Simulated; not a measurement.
Planning a run of the program on GaN (honeycomb monolayer). The input:

```yaml
crystal:
  lattice:
    - [3.1960995615, 0.0, 0.0]
    - [-1.5980497807, 2.7818124756, 0.0]
    - [0.0, 0.0, 23.2]
  atoms:
    - { symbol: Ga, position: [0.3336816269, 0.6673632537, 0.5] }
    - { symbol: "N", position: [0.6663183731, 0.3326367463, 0.5] }
  periodic: [true, true, false]
kpoints:
  mp_grid: { grid: [6, 6, 1] }
hamiltonian:
  xc: pbe
  pseudopotentials: { kind: paw, paw: { folder: soft_1 } }
scf:
  occupations: { method: fixed }
gw:
  n_empty_bands: 218
  ecut_chi: 60.0
  qp_bands: [v2, c2]
  qp_kpoints: band_edges
  screening: { model: contour_deformation }
```

```sh
dft run input.yaml --threads 4 --pin off --max-ram 17510MiB --backend cpu --events-out ev --progress --plain --runs-dir out
```

How long will it take on 4 threads of Arm Neoverse V1, shared host, and how much memory?

It took 76 s; on shared hardware allow 38 s to 2.5 min. Peak host memory was 1.4 GiB. The sizes that set the cost: 4061 plane waves a state, 13 irreducible k points, 227 bands summed, 205 plane waves in the screening and 9 SCF cycles.

The screening grows as filled bands × empty bands × pairs of k points, times the square of the screening basis for the matrix.

[Paths, hosts, dates, memory and timing lines, banners, echoed tables and standing remarks are left out of the program output.]

[Logs are printed without paths, hosts, clocks, repeated set-up lines and the standing remarks that a program may print on its own settings, such as how far it seeks lower states.]

[Runs of the session that timed out or met a known fault of the program may be left out.]

[Cells called generated may have been cut or substituted from an entry of the Crystallography Open Database or the Materials Project.]

[Hosts, paths, dates, database ids (printed as entryN), source tags and the programs' standing remarks are cut or masked in the printed files.]
